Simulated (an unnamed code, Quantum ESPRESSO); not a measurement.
# 3 layers of CaO(001) between Mo(100) leads: ballistic transmission, part 2 of 4

How well does the junction conduct in the ballistic limit? It is: 3 layers of CaO(001) between Mo(100) leads.

Quantum ESPRESSO 7.5; plane-wave DFT, PBEsol, GBRV ultrasoft pseudopotentials; cross-check by the unnamed code with PAW datasets.

So far. Step 2 (SCF with pw.x): The run needed 20 iterations to bring the estimated error under 1e-07 Ry; the largest force on any atom, held or free, is 1.14 eV/Å.

**3. Transmission with pwcond.x**

Level of this step: transmission by pwcond, lead and junction from one cell; plane-wave DFT, PBEsol, GBRV ultrasoft pseudopotentials (Quantum ESPRESSO).

prefixt takes both regions from one run: the lead from 0 to bdl, the scattering region from bdl to bds (units of alat). ikind = 1 puts the same lead on both sides. The program's T_tot counts both spins in a run without spin; the tables below give T per spin.

cond.in

```
&inputcond
  outdir = './out'
  prefixt = 'scf'
  tran_file = 'cond.dat'
  bdl = 2.0000000000
  bds = 13.0379746835
  ikind = 1
  ewind = 4.0
  epsproj = 1e-05
  nz1 = 7
  energy0 = 0.4
  denergy = -0.4
/
28
  0.00000000 0.00000000 0.00694444
  0.00000000 0.08333333 0.02777778
  0.00000000 0.16666667 0.02777778
  0.00000000 0.25000000 0.02777778
  0.00000000 0.33333333 0.02777778
  0.00000000 0.41666667 0.02777778
  0.00000000 0.50000000 0.01388889
  0.08333333 0.08333333 0.02777778
  0.08333333 0.16666667 0.05555556
  0.08333333 0.25000000 0.05555556
  0.08333333 0.33333333 0.05555556
  0.08333333 0.41666667 0.05555556
  0.08333333 0.50000000 0.02777778
  0.16666667 0.16666667 0.02777778
  0.16666667 0.25000000 0.05555556
  0.16666667 0.33333333 0.05555556
  0.16666667 0.41666667 0.05555556
  0.16666667 0.50000000 0.02777778
  0.25000000 0.25000000 0.02777778
  0.25000000 0.33333333 0.05555556
  0.25000000 0.41666667 0.05555556
  0.25000000 0.50000000 0.02777778
  0.33333333 0.33333333 0.02777778
  0.33333333 0.41666667 0.05555556
  0.33333333 0.50000000 0.02777778
  0.41666667 0.41666667 0.02777778
  0.41666667 0.50000000 0.02777778
  0.50000000 0.50000000 0.00694444
3
```

Launch:

```sh
OMP_NUM_THREADS=1 mpirun -n 4 pwcond.x -in cond.in > cond.out
```

What it wrote:

```text
[banner, memory and clock lines left out]
Program PWCOND v.7.5 starts

          URL

     ./out/scf.save/

     IMPORTANT: XC functional enforced from input :
     Exchange-correlation= PBESOL
                           (   1   4  10   8   0   0   0)
     Any further DFT definition will be discarded
     Please, verify this is what you really want

     Check: negative core charge=   -0.000002

     negative rho (up, down):  1.016E-03 0.000E+00
     Reading collected, re-writing distributed wavefunctions

===== INPUT FILE containing all the regions =====

     GEOMETRY:

     lattice parameter (alat)  =       5.9715  a.u.
     the volume                =    2776.3102 (a.u.)^3
     the cross section         =      35.6592 (a.u.)^2
     l of the unit cell        =      13.0380 (alat)
     number of atoms/cell      =           27
     number of atomic types    =            3

     crystal axes: (cart. coord. in units of alat)
               a(1) = (  1.0000  0.0000  0.0000 )
               a(2) = (  0.0000  1.0000  0.0000 )
               a(3) = (  0.0000  0.0000 13.0380 )

   Cartesian axes

     site n.     atom                  positions (alat units)
          1        Mo     tau(  1)=(  0.0000  0.0000 13.0380  )
          2        Mo     tau(  2)=(  0.5000  0.5000  0.5000  )
          3        Mo     tau(  3)=(  0.0000  0.0000  1.0000  )
          4        Mo     tau(  4)=(  0.5000  0.5000  1.5000  )
          5        Mo     tau(  5)=(  0.0000  0.0000  2.0000  )
          6        Mo     tau(  6)=(  0.5000  0.5000  2.5000  )
          7        Mo     tau(  7)=(  0.0000  0.0000  3.0000  )
          8        Mo     tau(  8)=(  0.5000  0.5000  3.5000  )
          9        Mo     tau(  9)=(  0.0000  0.0000  4.0000  )
         10        Mo     tau( 10)=(  0.5000  0.5000  4.5000  )
         11        O      tau( 11)=(  0.5000  0.5000  5.2278  )
         12        Ca     tau( 12)=(  0.0000  0.0000  5.2278  )
         13        O      tau( 13)=(  0.0000  0.0000  6.0190  )
         14        Ca     tau( 14)=(  0.5000  0.5000  6.0190  )
         15        O      tau( 15)=(  0.5000  0.5000  6.8101  )
         16        Ca     tau( 16)=(  0.0000  0.0000  6.8101  )
         17        Mo     tau( 17)=(  0.5000  0.5000  7.5380  )
         18        Mo     tau( 18)=(  0.0000  0.0000  8.0380  )
         19        Mo     tau( 19)=(  0.5000  0.5000  8.5380  )
         20        Mo     tau( 20)=(  0.0000  0.0000  9.0380  )
         21        Mo     tau( 21)=(  0.5000  0.5000  9.5380  )
         22        Mo     tau( 22)=(  0.0000  0.0000 10.0380  )
         23        Mo     tau( 23)=(  0.5000  0.5000 10.5380  )
         24        Mo     tau( 24)=(  0.0000  0.0000 11.0380  )
         25        Mo     tau( 25)=(  0.5000  0.5000 11.5380  )
         26        Mo     tau( 26)=(  0.0000  0.0000 12.0380  )
         27        Mo     tau( 27)=(  0.5000  0.5000 12.5380  )

     nr1s                      =           25
     nr2s                      =           25
     nr3s                      =          320
     nr1sx                     =           25
     nr2sx                     =           25
     nr3sx                     =          320
     nr1                       =           27
     nr2                       =           27
     nr3                       =          360
     nr1x                      =           27
     nr2x                      =           27
     nr3x                      =          360

 _______________________________
  Radii of nonlocal spheres:

     type       ibeta     ang. mom.          radius (alat units)
       Mo         1         0                    0.3744
       Mo         2         0                    0.3744
       Mo         3         1                    0.3744
       Mo         4         1                    0.3744
       Mo         5         2                    0.3744
       Mo         6         2                    0.3744
       O          1         0                    0.2098
       O          2         0                    0.2098
       O          3         1                    0.2098
       O          4         1                    0.2098
       O          5         2                    0.2098
       Ca         1         0                    0.3369
       Ca         2         0                    0.3369
       Ca         3         1                    0.3369
       Ca         4         1                    0.3369
       Ca         5         2                    0.3369
       Ca         6         2                    0.3369
----- General information -----

--- T calc. with identical leads (ikind=1) ---

     nrx                       =           25
     nry                       =           25
     nz1                       =            7

     energy0               =         4.0E-01
     denergy               =        -4.0E-01
     nenergy               =          3
     ecut2d                =         4.0E+01
     ewind                 =         4.0E+00
     epsproj               =         1.0E-05

     number of k_|| points=   28
                       cryst. coord.
        k(    1) = (   0.0000000   0.0000000), wk =   0.0069444
        k(    2) = (   0.0000000   0.0833333), wk =   0.0277778
        k(    3) = (   0.0000000   0.1666667), wk =   0.0277778
        k(    4) = (   0.0000000   0.2500000), wk =   0.0277778
        k(    5) = (   0.0000000   0.3333333), wk =   0.0277778
        k(    6) = (   0.0000000   0.4166667), wk =   0.0277778
        k(    7) = (   0.0000000   0.5000000), wk =   0.0138889
        k(    8) = (   0.0833333   0.0833333), wk =   0.0277778
        k(    9) = (   0.0833333   0.1666667), wk =   0.0555556
        k(   10) = (   0.0833333   0.2500000), wk =   0.0555556
        k(   11) = (   0.0833333   0.3333333), wk =   0.0555556
        k(   12) = (   0.0833333   0.4166667), wk =   0.0555556
        k(   13) = (   0.0833333   0.5000000), wk =   0.0277778
        k(   14) = (   0.1666667   0.1666667), wk =   0.0277778
        k(   15) = (   0.1666667   0.2500000), wk =   0.0555556
        k(   16) = (   0.1666667   0.3333333), wk =   0.0555556
        k(   17) = (   0.1666667   0.4166667), wk =   0.0555556
        k(   18) = (   0.1666667   0.5000000), wk =   0.0277778
        k(   19) = (   0.2500000   0.2500000), wk =   0.0277778
        k(   20) = (   0.2500000   0.3333333), wk =   0.0555556
        k(   21) = (   0.2500000   0.4166667), wk =   0.0555556
        k(   22) = (   0.2500000   0.5000000), wk =   0.0277778
        k(   23) = (   0.3333333   0.3333333), wk =   0.0277778
        k(   24) = (   0.3333333   0.4166667), wk =   0.0555556
        k(   25) = (   0.3333333   0.5000000), wk =   0.0277778
[...]
411        1       5        2        4   taunew( 411)=(  0.0000  0.0000 11.0380)
      412        1       5        2        5   taunew( 412)=(  0.0000  0.0000 11.0380)
      413        1       6        2        1   taunew( 413)=(  0.0000  0.0000 11.0380)
      414        1       6        2        2   taunew( 414)=(  0.0000  0.0000 11.0380)
      415        1       6        2        3   taunew( 415)=(  0.0000  0.0000 11.0380)
      416        1       6        2        4   taunew( 416)=(  0.0000  0.0000 11.0380)
      417        1       6        2        5   taunew( 417)=(  0.0000  0.0000 11.0380)
 ngper, shell number =          113          19
 ngper, n2d =          113          83
---  E-Ef =    0.4000000  k =    0.0000000   0.0000000
---  ie =          1  ik =          1
 Nchannels of the left tip =            4
 Right moving states:
   k1(2pi/a)   k2(2pi/a)   E-Ef (eV)
  -0.1224013   0.0000042   0.4000000
   0.2720197  -0.0000360   0.4000000
   0.2720197  -0.0000360   0.4000000
  -0.4369112   0.0000029   0.4000000
 Left moving states:
   k1(2pi/a)   k2(2pi/a)   E-Ef (eV)
   0.1224013   0.0000042   0.4000000
  -0.2720197  -0.0000360   0.4000000
  -0.2720197  -0.0000360   0.4000000
   0.4369112   0.0000029   0.4000000

 to transmit
 Band j to band i transmissions and reflections:
    j         i     |T_ij|^2    |R_ij|^2

    1 -->     1     0.00000     1.00000
    1 -->     2     0.00000     0.00000
    1 -->     3     0.00000     0.00000
    1 -->     4     0.00000     0.00000
   Total T_j, R_j =    0.00000  1.00000

    2 -->     1     0.00000     0.00000
    2 -->     2     0.00020     0.23649
    2 -->     3     0.00000     0.76330
    2 -->     4     0.00000     0.00000
   Total T_j, R_j =    0.00020  0.99980

    3 -->     1     0.00000     0.00000
    3 -->     2     0.00000     0.76330
    3 -->     3     0.00020     0.23649
    3 -->     4     0.00000     0.00000
   Total T_j, R_j =    0.00020  0.99980

    4 -->     1     0.00000     0.00000
    4 -->     2     0.00000     0.00000
    4 -->     3     0.00000     0.00000
    4 -->     4     0.00045     0.99955
   Total T_j, R_j =    0.00045  0.99955

E-Ef(ev), T(x2 spins) =    0.4000000   0.0017074
---  E-Ef =    0.0000000  k =    0.0000000   0.0000000
---  ie =          2  ik =          1
 Nchannels of the left tip =            4
 Right moving states:
   k1(2pi/a)   k2(2pi/a)   E-Ef (eV)
   0.1791618  -0.0000395   0.0000000
   0.1791618  -0.0000395   0.0000000
  -0.2360914   0.0000041   0.0000000
   0.4848566   0.0000028   0.0000000
 Left moving states:
   k1(2pi/a)   k2(2pi/a)   E-Ef (eV)
  -0.1791618  -0.0000395   0.0000000
  -0.1791618  -0.0000395   0.0000000
   0.2360914   0.0000041   0.0000000
  -0.4848566   0.0000028   0.0000000

 to transmit
 Band j to band i transmissions and reflections:
    j         i     |T_ij|^2    |R_ij|^2

    1 -->     1     0.00018     0.32505
    1 -->     2     0.00000     0.67478
    1 -->     3     0.00000     0.00000
    1 -->     4     0.00000     0.00000
   Total T_j, R_j =    0.00018  0.99982

    2 -->     1     0.00000     0.67478
    2 -->     2     0.00018     0.32505
    2 -->     3     0.00000     0.00000
    2 -->     4     0.00000     0.00000
   Total T_j, R_j =    0.00018  0.99982

    3 -->     1     0.00000     0.00000
    3 -->     2     0.00000     0.00000
    3 -->     3     0.00000     1.00000
    3 -->     4     0.00000     0.00000
   Total T_j, R_j =    0.00000  1.00000

    4 -->     1     0.00000     0.00000
    4 -->     2     0.00000     0.00000
    4 -->     3     0.00000     0.00000
    4 -->     4     0.00009     0.99991
   Total T_j, R_j =    0.00009  0.99991

E-Ef(ev), T(x2 spins) =    0.0000000   0.0008747
---  E-Ef =   -0.4000000  k =    0.0000000   0.0000000
---  ie =          3  ik =          1
 Nchannels of the left tip =            4
 Right moving states:
   k1(2pi/a)   k2(2pi/a)   E-Ef (eV)
   0.0701505  -0.0000449  -0.4000000
   0.0701505  -0.0000449  -0.4000000
  -0.3646420   0.0000040  -0.4000000
   0.4107540   0.0000028  -0.4000000
 Left moving states:
   k1(2pi/a)   k2(2pi/a)   E-Ef (eV)
  -0.0701505  -0.0000449  -0.4000000
  -0.0701505  -0.0000449  -0.4000000
   0.3646420   0.0000040  -0.4000000
  -0.4107540   0.0000028  -0.4000000

 to transmit
 Band j to band i transmissions and reflections:
    j         i     |T_ij|^2    |R_ij|^2

    1 -->     1     0.00015     0.87035
    1 -->     2     0.00000     0.12950
    1 -->     3     0.00000     0.00000
    1 -->     4     0.00000     0.00000
   Total T_j, R_j =    0.00015  0.99985

    2 -->     1     0.00000     0.12950
    2 -->     2     0.00015     0.87035
    2 -->     3     0.00000     0.00000
    2 -->     4     0.00000     0.00000
   Total T_j, R_j =    0.00015  0.99985

    3 -->     1     0.00000     0.00000
    3 -->     2     0.00000     0.00000
    3 -->     3     0.00000     1.00000
    3 -->     4     0.00000     0.00000
   Total T_j, R_j =    0.00000  1.00000

    4 -->     1     0.00000     0.00000
    4 -->     2     0.00000     0.00000
    4 -->     3     0.00000     0.00000
    4 -->     4     0.00002     0.99998
   Total T_j, R_j =    0.00002  0.99998

E-Ef(ev), T(x2 spins) =   -0.4000000   0.0006444
 ngper, shell number =          114          63
 ngper, n2d =          114          84
[... further energies and points left out ...]
---  E-Ef =    0.4000000  k =    0.5000000   0.5000000
---  ie =          1  ik =         28
 Nchannels of the left tip =            2
 Right moving states:
   k1(2pi/a)   k2(2pi/a)   E-Ef (eV)
  -0.3126221  -0.0000427   0.4000000
  -0.3126221  -0.0000427   0.4000000
 Left moving states:
   k1(2pi/a)   k2(2pi/a)   E-Ef (eV)
   0.3126221  -0.0000427   0.4000000
   0.3126221  -0.0000427   0.4000000

 to transmit
 Band j to band i transmissions and reflections:
    j         i     |T_ij|^2    |R_ij|^2

    1 -->     1     0.11975     0.00026
    1 -->     2     0.00000     0.87999
   Total T_j, R_j =    0.11975  0.88025

    2 -->     1     0.00000     0.87999
    2 -->     2     0.11975     0.00026
   Total T_j, R_j =    0.11975  0.88025

E-Ef(ev), T(x2 spins) =    0.4000000   0.4789939
---  E-Ef =    0.0000000  k =    0.5000000   0.5000000
---  ie =          2  ik =         28
 Nchannels of the left tip =            2
 Right moving states:
   k1(2pi/a)   k2(2pi/a)   E-Ef (eV)
  -0.3864035  -0.0000442   0.0000000
  -0.3864035  -0.0000442   0.0000000
 Left moving states:
   k1(2pi/a)   k2(2pi/a)   E-Ef (eV)
   0.3864035  -0.0000442   0.0000000
   0.3864035  -0.0000442   0.0000000

 to transmit
 Band j to band i transmissions and reflections:
    j         i     |T_ij|^2    |R_ij|^2

    1 -->     1     0.05315     0.01104
    1 -->     2     0.00000     0.93581
   Total T_j, R_j =    0.05315  0.94685

    2 -->     1     0.00000     0.93581
    2 -->     2     0.05315     0.01104
   Total T_j, R_j =    0.05315  0.94685

E-Ef(ev), T(x2 spins) =    0.0000000   0.2125911
---  E-Ef =   -0.4000000  k =    0.5000000   0.5000000
---  ie =          3  ik =         28
 Nchannels of the left tip =            2
 Right moving states:
   k1(2pi/a)   k2(2pi/a)   E-Ef (eV)
  -0.4611608  -0.0000461  -0.4000000
  -0.4611608  -0.0000461  -0.4000000
 Left moving states:
   k1(2pi/a)   k2(2pi/a)   E-Ef (eV)
   0.4611608  -0.0000461  -0.4000000
   0.4611608  -0.0000461  -0.4000000

 to transmit
 Band j to band i transmissions and reflections:
    j         i     |T_ij|^2    |R_ij|^2

    1 -->     1     0.02888     0.00164
    1 -->     2     0.00000     0.96948
   Total T_j, R_j =    0.02888  0.97112

    2 -->     1     0.00000     0.96948
    2 -->     2     0.02888     0.00164
   Total T_j, R_j =    0.02888  0.97112

E-Ef(ev), T(x2 spins) =   -0.4000000   0.1155358
   T_tot     0.40000      0.12911E-01
   T_tot     0.00000      0.20903E-01
   T_tot    -0.40000      0.81875E-02

Note: The following floating-point exceptions are signalling: IEEE_UNDERFLOW_FLAG
Note: The following floating-point exceptions are signalling: IEEE_UNDERFLOW_FLAG
Note: The following floating-point exceptions are signalling: IEEE_UNDERFLOW_FLAG
Note: The following floating-point exceptions are signalling: IEEE_UNDERFLOW_FLAG
```

Numbers from this step:

- lead channels at the Fermi level, one spin: 1.486
- transmission at the Fermi level, one spin: 0.01045
- conductance: 0.01045 G₀

Per spin; mean over the k mesh across the current. Open channels, zone mean against energy, zero at the Fermi level:

| energy (eV) | open channels, zone mean |
| --- | --- |
| -0.400 | 1.46 |
| 0.000 | 1.49 |
| 0.400 | 2.26 |

Per spin; mean over the k mesh across the current. The transmission, zone mean by energy, zero at the Fermi level:

```csv
energy (eV),"transmission, zone mean"
-0.400,0.00409
0.000,0.0105
0.400,0.00646
```

At 0.000 eV; k in fractions of b1, b2. Transmission by k point:

| k1 | k2 | weight | t | channels |
| --- | --- | --- | --- | --- |
| 0 | 0 | 0.006944 | 4.37e-4 | 4 |
| 0 | 0.08333 | 0.02778 | 3.00e-4 | 4 |
| 0 | 0.1667 | 0.02778 | 6.36e-5 | 2 |
| 0 | 0.25 | 0.02778 | 2.34e-5 | 2 |
| 0 | 0.3333 | 0.02778 | 4.20e-5 | 3 |
| 0 | 0.4167 | 0.02778 | 0.001761 | 4 |
| 0 | 0.5 | 0.01389 | 0.001202 | 4 |
| 0.08333 | 0.08333 | 0.02778 | 2.41e-4 | 4 |
| 0.08333 | 0.1667 | 0.05556 | 1.63e-4 | 2 |
| 0.08333 | 0.25 | 0.05556 | 2.15e-5 | 2 |
| 0.08333 | 0.3333 | 0.05556 | 6.44e-5 | 2 |
| 0.08333 | 0.4167 | 0.05556 | 0.002067 | 3 |
| 0.08333 | 0.5 | 0.02778 | 9.56e-4 | 4 |
| 0.1667 | 0.1667 | 0.02778 | 2.33e-4 | 2 |
| 0.1667 | 0.25 | 0.05556 | 1.10e-5 | 1 |
| 0.1667 | 0.3333 | 0.05556 | 0 | 0 |
| 0.1667 | 0.4167 | 0.05556 | 0 | 0 |
| 0.1667 | 0.5 | 0.02778 | 0.2632 | 2 |
| 0.25 | 0.25 | 0.02778 | 0 | 0 |
| 0.25 | 0.3333 | 0.05556 | 0 | 0 |
| 0.25 | 0.4167 | 0.05556 | 0 | 0 |
| 0.25 | 0.5 | 0.02778 | 0 | 0 |
| 0.3333 | 0.3333 | 0.02778 | 0 | 0 |
| 0.3333 | 0.4167 | 0.05556 | 0 | 0 |
| 0.3333 | 0.5 | 0.02778 | 0 | 0 |
| 0.4167 | 0.4167 | 0.02778 | 0.0139 | 1 |
| 0.4167 | 0.5 | 0.02778 | 0.06364 | 2 |
| 0.5 | 0.5 | 0.006944 | 0.1063 | 2 |

The run is unpolarised; a magnetic state was not tried, may lie lower and would change T.

At no point does T exceed the number of channels.

(Continued in part 3 of 4.)

[Logs are printed without paths, hosts, clocks, repeated set-up lines and the standing remarks that a program may print on its own settings, such as how far it seeks lower states.]

[Hosts, paths, dates, database ids (printed as entryN), source tags and the programs' standing remarks are cut or masked in the printed files.]

[Maps of the electrostatic potential energy from the unnamed code leave out the sawtooth potential of an applied field or a dipole correction, so their vacuum need not be flat; planar profiles and work functions include it.]
